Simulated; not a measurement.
# Dielectric response of MgF2 (110) films, part 2 of 6

Aim: the electronic and static ε of rutile MgF2 (110) from films of several thicknesses in a field.

Plane-wave DFT, PBE, built-in PAW (the session's first sound run).

So far. Step 2 (Relaxing the film, 12 atoms, units 2): The gap is 6.07 eV, with the valence edge 9.18 eV and the conduction edge 3.12 eV under the upper vacuum level.

### Step 3. Single point on the relaxed film, 12 atoms, units 2

The film was relaxed beforehand; a single point on the relaxed positions gives its levels and potential.

File input.yaml:

```yaml
crystal:
  lattice:
    - [3.052, 0.0, 0.0]
    - [0.0, 6.54073773, 0.0]
    - [0.0, 0.0, 23.847419527]
  atoms:
    - { symbol: F, position: [0.0, 0.5, 0.3691221339] }
    - { symbol: Mg, position: [0.0, 0.0, 0.4404703984] }
    - { symbol: Mg, position: [0.5, 0.5, 0.4164355042] }
    - { symbol: F, position: [0.5, 0.8108967751, 0.4267692121] }
    - { symbol: F, position: [0.5, 0.1891032249, 0.4267692121] }
    - { symbol: F, position: [0.0, 0.5, 0.4787082809] }
    - { symbol: F, position: [0.0, 0.0, 0.5212917188] }
    - { symbol: Mg, position: [0.0, 0.5, 0.5595296018] }
    - { symbol: Mg, position: [0.5, 0.0, 0.5835644959] }
    - { symbol: F, position: [0.5, 0.3108967748, 0.5732307879] }
    - { symbol: F, position: [0.5, 0.6891032252, 0.5732307879] }
    - { symbol: F, position: [0.0, 0.0, 0.630877866] }
kpoints:
  mp_grid: { grid: [8, 4, 1] }
hamiltonian:
  xc: pbe
scf:
  occupations: { method: fixed }
  convergence: { dr2_threshold: 1.0e-09 }
efield:
  axis: 3
  dipole_correction: true
  ramp_position: 0.97
  ramp_width: 0.06
output:
  eigenvalues: true
  write_potential: true
  write_density: true
  volumetric_format: npy
```

Run with:

```bash
> dft run input.yaml --threads 4 --pin off --max-ram 16384MiB --backend cpu --events-out ev --progress --plain --runs-dir out
```

Numbers of over 12 decimals in the logs are rounded to 6 here.

Log:

```text
[...]
Crystal: 12 atoms, lattice volume = 476.050 Å³
Basis set: ecut = 420 eV, 9229 PW (Γ)
Bands: 60, of which v1, the nominal top of the filled ones, is band 48 counted from 1 (47 counted from 0)
Symmetry: 4 space group operations
k-points: 15 of 32
[...]
SCF iter   1: F=—  HF=-14180.867694 eV  |F-HF|=—  |Δ(HF+E_count)|=         —  Δρ=1.12e-3  dr2=8.40e-3  ethr=1.77e-3  p=0.000 e·Å  D=4.21e-9 V/Å  ΔV_dip=-0.00 eV  dr2_dipole=3.01e-9  V_vac-E_F(+/−)=8.96/8.96 eV  ⟨swp⟩=6.1  Hψ=3038  notcnv=0  defer=147
[...]
SCF iter   8: F=-14180.875146 eV  HF=-14180.875146 eV  |F-HF|=2.21e-9  |Δ(HF+E_count)|=   5.29e-8  Δρ=5.01e-7  dr2=7.68e-10  ethr=1.04e-12  p=-0.000 e·Å  D=-1.03e-5 V/Å  ΔV_dip=0.00 eV  dr2_dipole=5.28e-15  V_vac-E_F(+/−)=9.18/9.18 eV  ⟨swp⟩=18.4  Hψ=5397  notcnv=0
SCF 1 converged in 8 iterations: F = -14180.875146 eV  dr2 = 7.68e-10
[...]
SCF converged after 8 iterations
Free energy (F): -14180.875146 eV
[...]
Internal energy: -14180.875146 eV  (E = F + TS)
E sigma→0 (E₀):  -14180.875146 eV
Fermi energy:    -5.766651 eV
Dipole field:    D = -0.000010 V/Å  (p = -0.000027 e·Å, saw-weighted, corrected)
Work function:   Φ+ = 9.1846 eV   Φ− = 9.1843 eV
[...]
--- Band table (eV; the first three rows and the last of 15) ---
  k-point 0: bands = [... 44 lower, -6.1734, -6.0944, -5.8472, -5.8183, 0.3015, 1.2629, 2.7833, 3.4894, ... 8 higher]
  k-point 1: bands = [... 44 lower, -6.1562, -6.0950, -5.8761, -5.8534, 0.6321, 1.4516, 2.9134, 3.0575, ... 8 higher]
  k-point 2: bands = [... 44 lower, -6.1157, -6.1155, -5.8973, -5.8972, 1.3850, 1.3859, 2.5853, 2.5859, ... 8 higher]
  k-point 14: bands = [... 44 lower, -5.9698, -5.9697, -5.7858, -5.7856, 4.4697, 4.4711, 5.4829, 5.4836, ... 8 higher]
```

Wall time 13 s (4 threads of Arm Neoverse V1, shared host); peak memory 1.1 GiB; 50 s of CPU time.

Reading the cycles: dr2 is the Hartree energy of the density residual (eV), the measure of convergence; HF is the Harris–Foulkes estimate of the energy, which meets the free energy F at convergence.

This step gave:

```yaml
dipole_along_the_normal: -2.69e-5 e·Å
electron_affinity_upper_face: 3.116 eV
```

Running mean over 3.27 Å of the planar mean; the ramp of the sawtooth is left out. Table of electron's electrostatic potential energy less the highest filled level by z:

```
z (Å)  electron's electrostatic potential energy less the highest filled level (eV)
    3                                                                          9.18
    4                                                                          9.18
    5                                                                          9.18
    6                                                                          9.17
    7                                                                          8.75
    8                                                                          6.91
    9                                                                          2.06
   10                                                                        -0.241
   11                                                                        -0.458
   12                                                                      -0.00359
   13                                                                        -0.416
   14                                                                       -0.0575
   15                                                                          2.74
   16                                                                          7.32
   17                                                                          8.92
   18                                                                          9.18
   19                                                                          9.18
   20                                                                          9.18
```

The gap is 6.07 eV, with the valence edge 9.18 eV and the conduction edge 3.12 eV under the upper vacuum level.

### Step 4. Atoms held, 12 atoms, units 2, field 0.05 V/Å

A sawtooth potential applies the field, turning back in the middle of the vacuum. With the dipole correction the typed value is the field outside the slab. The induced dipole is small, so the SCF threshold is tight.

input.yaml: that of step 3 with these lines changed.

```diff
@@ -24,3 +24,3 @@
   occupations: { method: fixed }
-  convergence: { dr2_threshold: 1.0e-09 }
+  convergence: { dr2_threshold: 1.0e-10 }
 efield:
@@ -30,4 +30,4 @@
   ramp_width: 0.06
+  amplitude: 0.05
 output:
-  eigenvalues: true
   write_potential: true
```

Log:

```text
[...]
Crystal: 12 atoms, lattice volume = 476.050 Å³
Basis set: ecut = 420 eV, 9229 PW (Γ)
Bands: 60, of which v1, the nominal top of the filled ones, is band 48 counted from 1 (47 counted from 0)
Symmetry: 4 space group operations
k-points: 15 of 32
[...]
SCF iter   1: F=—  HF=-14186.966081 eV  |F-HF|=—  |Δ(HF+E_count)|=         —  Δρ=6.73e-2  dr2=1.99e1  ethr=3.10e-3  p=0.038 e·Å  D=1.45e-2 V/Å  ΔV_dip=-0.35 eV  dr2_dipole=2.33e-4  V_vac-E_F(+/−)=13.31/12.56 eV  ⟨swp⟩=5.4  Hψ=3050  notcnv=0  defer=147
[...]
SCF iter  12: F=-14180.875648 eV  HF=-14180.875648 eV  |F-HF|=4.37e-11  |Δ(HF+E_count)|=  1.53e-10  Δρ=4.62e-8  dr2=4.02e-12  ethr=1.00e-12  p=0.020 e·Å  D=7.64e-3 V/Å  ΔV_dip=-0.18 eV  dr2_dipole=4.25e-15  V_vac-E_F(+/−)=9.55/8.64 eV  ⟨swp⟩=19.0  Hψ=4471  notcnv=0
SCF 1 converged in 12 iterations: F = -14180.875648 eV  dr2 = 4.02e-12
[...]
SCF converged after 12 iterations
[...]
Free energy (F): -14180.875648 eV
[...]
Internal energy: -14180.875648 eV  (E = F + TS)
E sigma→0 (E₀):  -14180.875648 eV
Fermi energy:    -5.694555 eV
Dipole field:    D = 0.007644 V/Å  (p = 0.020110 e·Å, saw-weighted, corrected)
Work function:   not extracted (applied field tilts the vacuum); planar V_es + V_field profile in the machine report
[...]
--- Band table (eV; the first three rows and the last of 15) ---
  k-point 0: bands = [... 44 lower, -6.1319, -6.0508, -5.9084, -5.7570, 0.2977, 1.2635, 2.7608, 3.3043, ... 8 higher]
  k-point 1: bands = [... 44 lower, -6.1311, -6.0516, -5.9346, -5.7907, 0.6276, 1.4531, 2.8979, 3.0478, ... 8 higher]
  k-point 2: bands = [... 44 lower, -6.1303, -6.0576, -5.9564, -5.8260, 1.3333, 1.4340, 2.5623, 2.6021, ... 8 higher]
  k-point 14: bands = [... 44 lower, -6.0443, -5.9015, -5.8563, -5.7087, 4.3993, 4.5408, 5.4380, 5.5252, ... 8 higher]
```

It took 14 s on 4 threads; peak memory 1.1 GiB; 54 s of CPU time.

Numbers from this step:

```yaml
gap_on_the_k_mesh: 5.992 eV
dipole_along_the_normal: 0.02011 e·Å
```

The dipole is 0.0201 e·Å, and the gap on the mesh 5.992 eV.

### Step 5. Single point, 12 atoms, units 2, field -0.05 V/Å

input.yaml: that of step 4 with these lines changed.

```diff
@@ -30,3 +30,3 @@
   ramp_width: 0.06
-  amplitude: 0.05
+  amplitude: -0.05
 output:
```

Log:

```text
[...]
Crystal: 12 atoms, lattice volume = 476.050 Å³
Basis set: ecut = 420 eV, 9229 PW (Γ)
Bands: 60, of which v1, the nominal top of the filled ones, is band 48 counted from 1 (47 counted from 0)
Symmetry: 4 space group operations
k-points: 15 of 32
[...]
k-point 0: bands = [... 44 lower, -6.1320, -6.0509, -5.9082, -5.7571, 0.2976, 1.2635, 2.7608, 3.3063, ... 8 higher]
  k-point 1: bands = [... 44 lower, -6.1313, -6.0517, -5.9345, -5.7909, 0.6274, 1.4531, 2.8978, 3.0479, ... 8 higher]
  k-point 2: bands = [... 44 lower, -6.1305, -6.0577, -5.9563, -5.8262, 1.3322, 1.4350, 2.5628, 2.6014, ... 8 higher]
  k-point 14: bands = [... 44 lower, -6.0442, -5.9016, -5.8562, -5.7089, 4.3978, 4.5423, 5.4371, 5.5259, ... 8 higher]
[key lines of the parts left out:]
SCF converged after 12 iterations
Free energy (F): -14180.875650 eV
Fermi energy:    -5.694714 eV
Dipole field:    D = -0.007664 V/Å  (p = -0.020164 e·Å, saw-weighted, corrected)
```

The job ended after 14 s (4 threads; peak memory 1.1 GiB; 55 s of CPU time).

The dipole is -0.0202 e·Å, and the gap on the mesh 5.992 eV.

### Step 6. Response with the atoms held, 12 atoms, units 2

This step: plane-wave DFT, PBE, built-in PAW; response to a field along the normal, atoms held.

The two fields give this film's response with the atoms held: the electronic part.

This step gave:

| Quantity | Value |
| --- | --- |
| equivalent conductor thickness p/(ε₀AE) | 3.651 Å |
| distance between the outer atoms | 6.242 Å |
| thickness | 6.541 Å |

Local field over the applied field, running mean. From the potentials at -0.05 and 0.05 V/Å; running mean over 3.27 Å, taken twice. The local field over applied field by z:

```
z (Å)  local field over applied field
  4.0                           0.997
  4.5                           0.999
  5.0                           0.995
  5.5                           0.987
  6.0                           0.970
  6.5                           0.943
  7.0                           0.903
  7.5                           0.851
  8.0                           0.790
  8.5                           0.724
  9.0                           0.661
  9.5                           0.604
 10.0                           0.560
 10.5                           0.529
 11.0                           0.510
 11.5                           0.500
 12.0                           0.497
 12.5                           0.502
 13.0                           0.514
 13.5                           0.537
 14.0                           0.572
 14.5                           0.620
 15.0                           0.679
 15.5                           0.744
 16.0                           0.809
 16.5                           0.868
 17.0                           0.917
 17.5                           0.952
 18.0                           0.976
 18.5                           0.990
 19.0                           0.997
 19.5                           0.999
```

The induced electron density oscillates, so the rows of the table below give means over windows of 1.34 Å about each position, cut where the curve ends. Its maxima inside the range that stand out by 2 % of the span (Å: e/Å³ per V/Å): 8.2: 0.00179, 8.9: 0.00151, 9.5: 0.00122, 10.3: 5.3e-4, 11.6: 9.3e-4, 13.0: 0.00106, 13.9: 4.3e-4, 14.5: -0.00109, 15.2: -7.2e-4. Its minima: 8.6: 7.2e-4, 9.4: 0.00109, 10.0: -4.3e-4, 10.9: -0.00106, 12.2: -9.3e-4, 13.6: -5.4e-4, 14.3: -0.00122, 14.9: -0.00151, 15.6: -0.00179.

Electrons, planar mean, per unit field. Table of induced electron density by z; means over each step:

```
z (Å)  induced electron density (e/Å³ per V/Å)
 4.55                                   4.0e-7
 5.89                                   1.8e-5
 7.23                                   4.7e-4
 8.57                                  0.00135
 9.91                                   5.0e-4
11.25                                  -3.0e-4
12.59                                   3.0e-4
13.93                                  -4.8e-4
15.27                                 -0.00135
16.61                                  -4.9e-4
17.95                                  -1.9e-5
19.29                                  -4.6e-7
```

By hand: between -0.05 and 0.05 V/Å the dipole changes by 0.04027 e·Å, a slope of 0.4027 e·Å²/V. A perfect conductor of thickness t has p = ε₀AEt, so t = 180.95 × 0.4027 / 19.962 = 3.65 Å (e/ε₀ = 180.95 V·Å, A in Å²).

The induced dipole is that of a conductor 3.65 Å thick.

### Step 7. Relaxing in the field, 12 atoms, field 0.05 V/Å

This step: plane-wave DFT, PBE, built-in PAW.

Now the atoms may follow the field. A weak field makes forces of meV/Å to tens of meV/Å, so the force tolerance is set well below the usual one.

input.yaml: that of step 5 with these lines changed.

```diff
@@ -30,3 +30,6 @@
   ramp_width: 0.06
-  amplitude: -0.05
+  amplitude: 0.05
+relax:
+  f_tol: 0.0006
+  max_steps: 70
 output:
```

Log:

```text
[...]
Crystal: 12 atoms, lattice volume = 476.050 Å³
Basis set: ecut = 420 eV, 9229 PW (Γ), exchange–correlation on 48×90×320 points (8 copies of the dense FFT grid, shifted against one another)
Bands: 60, of which v1, the nominal top of the filled ones, is band 48 counted from 1 (47 counted from 0)
Symmetry: 4 space group operations
k-points: 15 of 32
[...]
SCF iter   1: F=—  HF=-14186.964866 eV  |F-HF|=—  |Δ(HF+E_count)|=         —  Δρ=6.73e-2  dr2=1.99e1  ethr=3.10e-3  p=0.038 e·Å  D=1.45e-2 V/Å  ΔV_dip=-0.35 eV  dr2_dipole=2.33e-4  V_vac-E_F(+/−)=13.31/12.56 eV  ⟨swp⟩=5.4  Hψ=2989  notcnv=0  defer=144
[...]
SCF iter  12: F=-14180.874930 eV  HF=-14180.874930 eV  |F-HF|=6.55e-11  |Δ(HF+E_count)|=  1.80e-10  Δρ=4.42e-8  dr2=3.77e-12  ethr=1.00e-12  p=0.020 e·Å  D=7.65e-3 V/Å  ΔV_dip=-0.18 eV  dr2_dipole=8.47e-15  V_vac-E_F(+/−)=9.55/8.64 eV  ⟨swp⟩=7.0  Hψ=4500  notcnv=0
SCF 1 converged in 12 iterations: F = -14180.874930 eV  dr2 = 3.77e-12
[...]
relax step   1: F+E_penalty+E_count = -14180.87493014 eV  Δ(F+E_penalty+E_count) = +0.000e0 eV  max|allowed force component| = 5.008e-2 eV/Å  Δτ_max = 0.0000 Å  (12 SCF iters, accepted)
[...]
SCF iter   7: F=-14180.875158 eV  HF=-14180.875158 eV  |F-HF|=8.91e-11  |Δ(HF+E_count)|=  1.73e-10  Δρ=1.48e-7  dr2=3.35e-11  ethr=1.00e-12  p=0.027 e·Å  D=1.01e-2 V/Å  ΔV_dip=-0.24 eV  dr2_dipole=1.95e-14  V_vac-E_F(+/−)=9.55/8.70 eV  ⟨swp⟩=7.1  Hψ=4616  notcnv=0
SCF 2 converged in 7 iterations: F = -14180.875158 eV  dr2 = 3.35e-11
[...]
relax step   2: F+E_penalty+E_count = -14180.87515822 eV  Δ(F+E_penalty+E_count) = -2.281e-4 eV  max|allowed force component| = 2.609e-2 eV/Å  Δτ_max = 0.0017 Å  (7 SCF iters, accepted)
SCF iter   1: F=—  HF=-14180.875259 eV  |F-HF|=—  |Δ(HF+E_count)|=         —  Δρ=4.21e-5  dr2=4.75e-5  ethr=2.87e-7  p=0.027 e·Å  D=1.01e-2 V/Å  ΔV_dip=-0.24 eV  dr2_dipole=1.83e-5  V_vac-E_F(+/−)=9.55/8.70 eV  ⟨swp⟩=2.0  Hψ=1527  notcnv=0  defer=150
[...]
SCF iter   7: F=-14180.875227 eV  HF=-14180.875227 eV  |F-HF|=1.46e-11  |Δ(HF+E_count)|=  2.18e-11  Δρ=1.14e-7  dr2=2.49e-11  ethr=1.00e-12  p=0.032 e·Å  D=1.21e-2 V/Å  ΔV_dip=-0.29 eV  dr2_dipole=4.96e-13  V_vac-E_F(+/−)=9.55/8.75 eV  ⟨swp⟩=7.0  Hψ=4327  notcnv=0
SCF 3 converged in 7 iterations: F = -14180.875227 eV  dr2 = 2.49e-11
relax step   3: F+E_penalty+E_count = -14180.87522651 eV  Δ(F+E_penalty+E_count) = -6.829e-5 eV  max|allowed force component| = 3.924e-3 eV/Å  Δτ_max = 0.0010 Å  (7 SCF iters, accepted)
[...]
relax step   4: F+E_penalty+E_count = -14180.87522886 eV  Δ(F+E_penalty+E_count) = -2.356e-6 eV  max|allowed force component| = 7.160e-4 eV/Å  Δτ_max = 0.0003 Å  (5 SCF iters, accepted)
SCF iter   1: F=—  HF=-14180.875229 eV  |F-HF|=—  |Δ(HF+E_count)|=         —  Δρ=3.38e-6  dr2=8.40e-8  ethr=9.85e-10  p=0.032 e·Å  D=1.22e-2 V/Å  ΔV_dip=-0.29 eV  dr2_dipole=6.74e-10  V_vac-E_F(+/−)=9.55/8.75 eV  ⟨swp⟩=3.0  Hψ=2472  notcnv=0  defer=110
[...]
SCF iter   5: F=-14180.875229 eV  HF=-14180.875229 eV  |F-HF|=2.91e-11  |Δ(HF+E_count)|=  2.73e-11  Δρ=4.25e-8  dr2=3.89e-12  ethr=1.00e-12  p=0.032 e·Å  D=1.22e-2 V/Å  ΔV_dip=-0.29 eV  dr2_dipole=6.59e-15  V_vac-E_F(+/−)=9.55/8.75 eV  ⟨swp⟩=6.0  Hψ=4094  notcnv=0
SCF 5 converged in 5 iterations: F = -14180.875229 eV  dr2 = 3.89e-12
relax step   5: F+E_penalty+E_count = -14180.87522899 eV  Δ(F+E_penalty+E_count) = -1.250e-7 eV  max|allowed force component| = 9.651e-5 eV/Å  Δτ_max = 0.0001 Å  (5 SCF iters, accepted)
NSCF: frozen V_eff on 15 k-points
[...]
SCF converged after 5 iterations
[...]
Free energy (F): -14180.875229 eV
[...]
Internal energy: -14180.875229 eV  (E = F + TS)
E sigma→0 (E₀):  -14180.875229 eV
Fermi energy:    -5.746600 eV
Dipole field:    D = 0.012202 V/Å  (p = 0.032101 e·Å, saw-weighted, corrected)
Work function:   not extracted (applied field tilts the vacuum); planar V_es + V_field profile in the machine report
[...]
--- Forces (eV/Å), atoms counted from 1 ---
  atom   1  F     -0.00000000    -0.00000000     0.00000706
  atom   2  Mg     0.00000000     0.00000000    -0.00009751
  atom   3  Mg    -0.00000000     0.00000000     0.00001153
  atom   4  F     -0.00000000     0.00001267     0.00002312
  atom   5  F      0.00000000    -0.00001267     0.00002312
  atom   6  F     -0.00000000    -0.00000000     0.00002608
  atom   7  F     -0.00000000    -0.00000000     0.00002732
  atom   8  Mg     0.00000000     0.00000000    -0.00009045
  atom   9  Mg    -0.00000000    -0.00000000     0.00000331
  atom  10  F     -0.00000000    -0.00001254     0.00002016
  atom  11  F      0.00000000     0.00001254     0.00002016
  atom  12  F     -0.00000000     0.00000000     0.00001415
  max |Σ_I F_I| component: 1.20e-5 eV/Å
--- Band table (eV; the first three rows and the last of 15) ---
  k-point 0: bands = [... 44 lower, -6.1818, -6.0863, -5.8612, -5.8047, 0.3003, 1.2615, 2.7689, 3.3544, ... 8 higher]
  k-point 1: bands = [... 44 lower, -6.1660, -6.0858, -5.8910, -5.8386, 0.6308, 1.4505, 2.9021, 3.0547, ... 8 higher]
  k-point 2: bands = [... 44 lower, -6.1409, -6.0916, -5.9195, -5.8744, 1.3648, 1.4042, 2.5731, 2.5926, ... 8 higher]
  k-point 14: bands = [... 44 lower, -5.9978, -5.9423, -5.8106, -5.7609, 4.4474, 4.4945, 5.4604, 5.5027, ... 8 higher]
--- Relaxed structure (5 steps of the walk, 5 accepted, 0 SCFs on fresh bases) ---
  F+E_penalty+E_count = -14180.87522899 eV   max|allowed force component| = 9.651e-5 eV/Å
  atoms:
    - { symbol: F, position: [0, 0.5, 0.369104] }
    - { symbol: Mg, position: [0, 0, 0.440555] }
    - { symbol: Mg, position: [0.500000, 0.5, 0.416533] }
    - { symbol: F, position: [0.500000, 0.810934, 0.426687] }
    - { symbol: F, position: [0.500000, 0.189066, 0.426687] }
    - { symbol: F, position: [0, 0.5, 0.478698] }
    - { symbol: F, position: [0, 0, 0.521288] }
    - { symbol: Mg, position: [0, 0.5, 0.559612] }
    - { symbol: Mg, position: [0.500000, 0, 0.583668] }
    - { symbol: F, position: [0.500000, 0.310866, 0.573151] }
    - { symbol: F, position: [0.500000, 0.689134, 0.573151] }
    - { symbol: F, position: [0, 0, 0.630866] }
```

Wall time 37 s (4 threads); peak memory 0.97 GiB.

Hardly anything moved in the relaxation; the energy changed by under 0.2 meV an atom.

Numbers from this step:

* gap on the k-mesh: 6.047 eV
* dipole along the normal: 0.03210 e·Å

The relaxation took 5 steps and lowered the energy by 3.0e-4 eV; the largest force on the free atoms ends at 9.7e-5 eV/Å.

The dipole is 0.0321 e·Å, and the gap on the mesh 6.047 eV.

### Step 8. Relaxing in the field, 12 atoms, field -0.05 V/Å

The opposite sign, again from the field-free geometry; the difference of the two cancels what relaxes without a field.

input.yaml: that of step 7 with these lines changed.

```diff
@@ -30,3 +30,3 @@
   ramp_width: 0.06
-  amplitude: 0.05
+  amplitude: -0.05
 relax:
```

Log:

```text
[...]
Crystal: 12 atoms, lattice volume = 476.050 Å³
Basis set: ecut = 420 eV, 9229 PW (Γ), exchange–correlation on 48×90×320 points (8 copies of the dense FFT grid, shifted against one another)
Bands: 60, of which v1, the nominal top of the filled ones, is band 48 counted from 1 (47 counted from 0)
Symmetry: 4 space group operations
k-points: 15 of 32
[...]
- { symbol: F, position: [0.500000, 0.810866, 0.426849] }
    - { symbol: F, position: [0.500000, 0.189134, 0.426849] }
    - { symbol: F, position: [0, 0.5, 0.478712] }
    - { symbol: F, position: [0, 0, 0.521302] }
    - { symbol: Mg, position: [0, 0.5, 0.559445] }
    - { symbol: Mg, position: [0.500000, 0, 0.583467] }
    - { symbol: F, position: [0.500000, 0.310934, 0.573313] }
    - { symbol: F, position: [0.500000, 0.689066, 0.573313] }
    - { symbol: F, position: [0, 0, 0.630896] }
[key lines of the parts left out:]
SCF converged after 5 iterations
Free energy (F): -14180.875229 eV
Fermi energy:    -5.746600 eV
Dipole field:    D = -0.012202 V/Å  (p = -0.032101 e·Å, saw-weighted, corrected)
```

The job ended after 37 s (4 threads; peak memory 0.96 GiB).

Hardly anything moved in the relaxation; the energy changed by under 0.2 meV an atom.

The relaxation took 5 steps and lowered the energy by 3.0e-4 eV; the largest force on the free atoms ends at 9.6e-5 eV/Å.

The dipole is -0.0321 e·Å, and the gap on the mesh 6.047 eV.

(Part 2 of 6 ends here.)

[Logs are printed without paths, hosts, clocks, repeated set-up lines and the standing remarks that a program may print on its own settings, such as how far it seeks lower states.]

[Hosts, paths, dates, database ids (printed as entryN), source tags and the programs' standing remarks are cut or masked in the printed files.]

[Maps of the electrostatic potential energy from the program leave out the sawtooth potential of an applied field or a dipole correction, so their vacuum need not be flat; planar profiles and work functions include it.]
